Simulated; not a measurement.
**HfTe2 in P4_2/nmc, a phase reached by a soft mode: a soft mode frozen in**

Aim: this structure of HfTe2 in P4_2/nmc, a phase reached by a soft mode is to be tested for unstable modes, and one is followed downhill.

Main program and level: unnamed code; DFT PBEsol, scalar-relativistic, plane waves, PAW; PAW set soft_1.

This is a report of a sequence of runs, with most program output left out.

The structure was built from a prototype and need not be the compound's stable phase.

## (1) Set-up

Symmetry: P4_2/nmc, No. 137, tetragonal system. The conventional cell has a = 4.909 Å, b = 4.909 Å, c = 7.200 Å, α = 90.00°, β = 90.00°, γ = 90.00°. Nearest to Hf lie 8 Te at 2.87 to 3.24 Å. Te has 4 Hf at 2.87 to 3.24 Å nearest. Farther neighbours and most contacts between anions are not listed.

## (2) Zone-centre response

This phase was reached earlier by freezing in an unstable mode of a structure of higher symmetry and relaxing. Its zone-centre modes can show that it is still unstable.

input.yaml reads:

```yaml
crystal:
  lattice:
    - [4.9090731422, 0.0, 0.0]
    - [0.0, 4.9090731422, 0.0]
    - [0.0, 0.0, 7.1995072416]
  atoms:
    - { symbol: Hf, position: [0.5, 0.5, 0.5] }
    - { symbol: Hf, position: [0.0, 0.0, 0.0] }
    - { symbol: Te, position: [0.0, 0.5, 0.7067918075] }
    - { symbol: Te, position: [0.5, 0.0, 0.2932081925] }
    - { symbol: Te, position: [0.0, 0.5, 0.2067918075] }
    - { symbol: Te, position: [0.5, 0.0, 0.7932081925] }
kpoints:
  mp_grid: { grid: [8, 8, 6] }
hamiltonian:
  xc: pbesol
  pseudopotentials: { kind: paw, paw: { folder: soft_1 }, xc_functional: pbe }
scf:
  occupations: { method: methfessel_paxton, width: 0.2 }
output:
  eigenvalues: true
phonons:
  method: dfpt
```

Started as:

```bash
$ dft run input.yaml --threads 4 --pin off --max-ram 10240MiB --backend cpu --events-out ev --progress --plain --runs-dir out
```

It took 4.9 min on 4 threads of Arm Neoverse V1, shared host; peak memory 3.4 GiB.

Numbers from this step:

```
volume per atom                                         : 28.92 Å³
gap on the k-mesh                                       : 0 eV
sum-rule residual before enforcement                    : 1.83e-4 eV/Å²
point group                                             : 4/mmm
highest optical mode at the zone centre (no LO-TO term) : 174.7 cm⁻¹
lowest optical zone-centre mode                         : -31.39 cm⁻¹
```

Patterns of degenerate modes are one choice out of their space. Modes at Γ, with each element's share of the kinetic energy (negative means imaginary):

```csv
mode,frequency (cm⁻¹),symmetry,Hf %,Te %
1,-31.4,Eu,20,80
2,-31.4,Eu,20,80
3,0.0,acoustic,41,59
4,0.0,acoustic,41,59
5,0.0,acoustic,41,59
6,7.0,Eg,63,37
7,7.0,Eg,63,37
8,72.1,Eg,22,78
9,72.1,Eg,22,78
10,90.2,B1g,68,32
11,93.9,A1g,0,100
12,117.5,A2u,59,41
13,131.1,B2u,0,100
14,147.3,Eu,39,61
15,147.3,Eu,39,61
16,148.8,B1g,32,68
17,174.7,Eg,15,85
18,174.7,Eg,15,85
```

Displacements in mode 2 (-31.4 cm⁻¹), the largest set to 1:
```
Hf1  0.01 -0.45  0.00
Hf2  0.01 -0.45  0.00
Te3  0.01  1.00  0.00
Te4 -0.02 -0.37  0.00
Te5 -0.02 -0.37  0.00
Te6  0.01  1.00  0.00
```

Displacements in mode 16 (148.8 cm⁻¹), the largest set to 1:
```
Hf1  0.00  0.00  0.82
Hf2  0.00  0.00 -0.82
Te3  0.00  0.00 -1.00
Te4  0.00  0.00 -1.00
Te5  0.00  0.00  1.00
Te6  0.00  0.00  1.00
```

Before it was imposed, the acoustic sum rule was missed by 1.8e-4 eV/Å². Small misses are needed for a sound result but don't prove that mesh and cutoff are converged. The lowest optical mode is imaginary, 31.4i cm⁻¹, so the energy falls along it.

## (3) The mode frozen in, largest atomic shift 0 Å

The mode followed lies at Γ with frequency 31.4i cm⁻¹ and is 2-fold degenerate, the softest among the wavevectors solved. At small amplitude the distorted cell has space group no. 41 by a symmetry search on the positions. The undistorted cell that holds it gives the zero of energy on the same k mesh.

Changes to input.yaml since step 2:

```diff
@@ -20,4 +20,4 @@
 output:
+  forces: true
+  stress: true
   eigenvalues: true
-phonons:
-  method: dfpt
```

It took 19 s on 4 threads; peak memory 0.87 GiB; 72 s of CPU time.

This step gave:

```yaml
pressure: -6.84e-4 GPa
energy_from_the_undistorted_cell: 0 meV/atom
```

The run ends at a pressure of 0.00 GPa.

## (4) The mode frozen in, largest atomic shift 0.22 Å

The atoms are moved along the unstable eigenvector, the largest shift by 0.22 Å, with the cell fixed.

input.yaml, the sections that differ from step 3:

```yaml
crystal:
  lattice:
    - [4.9090731422, 0.0, 0.0]
    - [0.0, 4.9090731422, 0.0]
    - [0.0, 0.0, 7.1995072416]
  atoms:
    - { symbol: Hf, position: [0.5191073934, 0.5191073934, 0.5] }
    - { symbol: Hf, position: [0.0191073934, 0.0191073934, 0.0] }
    - { symbol: Te, position: [0.0153696818, 0.4579030281, 0.7067918075] }
    - { symbol: Te, position: [0.4579030281, 0.0153696818, 0.2932081925] }
    - { symbol: Te, position: [-0.0420969719, 0.5153696818, 0.2067918075] }
    - { symbol: Te, position: [0.5153696818, -0.0420969719, 0.7932081925] }
# kpoints, hamiltonian, scf, output: as in step 3
```

Run time: 38 s. Hardware: 4 threads; peak memory 0.99 GiB; 2.5 min of CPU time.

Numbers from this step:

* pressure: 0.06870 GPa
* energy from the undistorted cell: -2.841 meV/atom

The energy, extrapolated to zero smearing, is -2.84 meV/atom against the undistorted cell.

The run ends at a pressure of 0.07 GPa, with forces up to 0.22 eV/Å.

## (5) Energy along the mode, all amplitudes (two of the runs are shown above)

An imaginary frequency means negative curvature, so the energy should fall and then rise again as anharmonic terms take over.

This step gave:

```yaml
depth_at_the_lowest_point_sampled: 2.841 meV/atom
largest_atomic_shift_at_that_point: 0.22 Å
```

Table of energy from the parent by largest atomic shift:

```csv
largest atomic shift (Å),energy from the parent (meV/atom)
0.000,0
0.040,-0.294
0.080,-1.08
0.140,-2.58
0.220,-2.84
0.320,5.00
```

Displacement at unit largest shift by atom:

```csv
atom,x (Å),y (Å),z (Å),size
Hf1,0.426,0.426,0.000,0.602
Hf2,0.426,0.426,0.000,0.602
Te3,0.343,-0.939,0.000,1.000
Te4,-0.939,0.343,0.000,1.000
Te5,-0.939,0.343,0.000,1.000
Te6,0.343,-0.939,0.000,1.000
```

The lowest of the steps tried is at 0.22 Å, 2.84 meV/atom below the parent; the bottom of the well need not coincide with a step.

## (6) Relaxing from the distorted cell

Starting from the lowest point found, all atoms and the cell are let go, so that strain and other modes of the same symmetry can join in.

Changes to input.yaml since step 4:

```diff
@@ -23 +23,6 @@
   eigenvalues: true
+relax:
+  adjacent_minimum: "off"
+  f_tol: 0.002
+  max_steps: 120
+  cell: { stress_tol: 0.03 }
```

It took 5.6 min on 4 threads; peak memory 1.1 GiB.

Relaxation path:

```csv
step,energy less that of the first step (eV),largest force component (eV/Å),pressure (GPa),volume (Å³)
1,0.0000,0.2177,0.07,173.50
2,-0.0153,0.1356,0.05,174.52
3,-0.0318,0.0688,-0.04,174.55
4,-0.0460,0.0603,-0.04,174.81
5,-0.0618,0.1033,-0.19,175.56
6,-0.0724,0.0186,0.02,175.10
7,-0.0729,0.0033,0.01,175.12
8,-0.0729,0.0004,0.01,175.13
9*,-0.0733,0.0005,0.01,175.13
```

Relaxation steps marked * repeat the geometry before them on a plane-wave basis chosen anew for their cell, so energy and pressure can jump there.

The run keeps the 4 symmetry operations that it works with, so distortions that break them were not tested.

```csv
"conventional cell, symmetrised",before,after,change
a (Å),7.200,7.092,-1.5 %
b (Å),6.942,7.028,+1.2 %
c (Å),6.942,7.028,+1.2 %
volume (Å³/atom),28.92,29.19,+0.9 %
```

The atoms that moved most (Å, as changes of fractional coordinates times the final cell):

```csv
atom,dx,dy,dz,length
Te6,0.093,-0.212,0.193,0.301
Te5,-0.212,0.093,-0.193,0.301
Te3,0.093,-0.212,-0.193,0.301
Te4,-0.212,0.093,0.193,0.301
Hf1,0.119,0.119,0.000,0.168
Hf2,0.119,0.119,0.000,0.168
```

Final coordinates:

```xyz
6
Lattice="4.9695 0.0001 0.0000 0.0001 4.9695 0.0000 0.0000 0.0000 7.0916" Properties=species:S:1:pos:R:3 pbc="T T T"
Hf    2.6987    2.6987    3.5458
Hf    0.2140    0.2140    0.0000
Te    0.1694    2.0635    4.8197
Te    2.0635    0.1694    2.2719
Te   -0.4211    2.6541    1.2739
Te    2.6541   -0.4211    5.8177
```

This step gave:

```
pressure        : 0.01279 GPa
volume per atom : 29.19 Å³
```

The distorted start has space group Aea2; the relaxation ends in Aea2.

## (7) The new phase in its own primitive cell

The relaxed structure is symmetrised, reduced to its primitive cell and relaxed tightly, as its phonons need.

input.yaml, the sections that differ from step 6:

```yaml
crystal:
  lattice:
    - [7.0916131312, 0.0, 0.0]
    - [0.0, 3.5138874324, 3.5139858157]
    - [0.0, -3.5138874324, 3.5139858157]
  atoms:
    - { symbol: Hf, position: [0.5, 0.5430552684, 0.5430552684] }
    - { symbol: Hf, position: [0.0, 0.0430552684, 0.0430552684] }
    - { symbol: Te, position: [0.6796327357, 0.0340793902, 0.4152454447] }
    - { symbol: Te, position: [0.3203672643, 0.4152454447, 0.0340793902] }
    - { symbol: Te, position: [0.1796327357, 0.9152454447, 0.5340793902] }
    - { symbol: Te, position: [0.8203672643, 0.5340793902, 0.9152454447] }
kpoints:
  mp_grid: { grid: [6, 8, 8] }
relax:
  adjacent_minimum: "off"
  f_tol: 0.001
  max_steps: 60
  cell: { stress_tol: 0.01 }
# hamiltonian, scf, output: as in step 6
```

It took 2.5 min on 4 threads; peak memory 1.1 GiB; 9.8 min of CPU time.

Little changed from the start: no atom moved by 0.005 Å and no cell edge by 0.1 %.

This step gave:

```
pressure : 0.001112 GPa
```

The largest force component left is 0.20 meV/Å and the pressure is 0.001 GPa, within the tolerances set. The cell now holds 29.19 Å³/atom.

## (8) Modes of the new phase

A relaxed structure may still be a saddle point, so its zone-centre modes are computed. No field response is asked, since the mesh shows no gap.

input.yaml, the sections that differ from step 7:

```yaml
crystal:
  lattice:
    - [7.092029585, 0.0, 0.0]
    - [0.0, 3.5141771983, 3.5140678161]
    - [0.0, -3.5141771983, 3.5140678161]
  atoms:
    - { symbol: Hf, position: [0.5, 0.5430675062, 0.5430675062] }
    - { symbol: Hf, position: [0.0, 0.0430675062, 0.0430675062] }
    - { symbol: Te, position: [0.6796109793, 0.0340831272, 0.4152294698] }
    - { symbol: Te, position: [0.3203890207, 0.4152294698, 0.0340831272] }
    - { symbol: Te, position: [0.1796109793, 0.9152294698, 0.5340831272] }
    - { symbol: Te, position: [0.8203890207, 0.5340831272, 0.9152294698] }
output:
  eigenvalues: true
phonons:
  method: dfpt
# kpoints, hamiltonian, scf: as in step 7
# relax: removed
```

It took 10 min on 4 threads; peak memory 6.1 GiB.

The run was cut off at the time limit after its SCF cycle had converged; no result of it is taken.

The program's message: “Warning:”

## (9) What came out

```json
{
 "unstable mode of the parent": "q = (0, 0, 0), 31i cm⁻¹",
 "depth at the lowest point sampled": "2.84 meV/atom",
 "largest atomic shift at that point": "0.22 Å",
 "space group reached (within 0.01 Å)": "Aea2",
 "energy gained over the parent (first relaxation, on the mesh of the frozen mode)": "15.3 meV/atom",
 "volume per atom, phase reached": "29.2 Å³"
}
```

**Reading.** Along this mode the structure falls into Aea2, 15.3 meV/atom below the parent. At the parent's cell the well is 2.841 meV/atom deep on the steps tried, with its lowest point at a shift of 0.22 Å. Relaxing atoms and cell changes the gain by +12.42 meV/atom against the lowest step (energies at zero smearing). Most of the total comes from this relaxation. The modes of the phase reached were not computed on this path. Each path keeps the symmetry of its pattern, so a lower phase may lie along a pattern not tried. With no gap, or one that is small against the smearing, the frequencies hang on the k mesh and the smearing, most of all near Kohn anomalies. A semilocal functional can close a gap that the real compound would have, so the metallic treatment may be an artefact of the level. Spin-orbit coupling is left out, which can matter for the heavy elements here. The PAW files were made for PBE and serve the other functionals too. The starting cell was built on a prototype and not taken from a measurement, so the phase need not exist.

[Logs are printed without paths, hosts, clocks, repeated set-up lines and the standing remarks that a program may print on its own settings, such as how far it seeks lower states.]

[Hosts, paths, dates, database ids (printed as entryN), source tags and the programs' standing remarks are cut or masked in the printed files.]
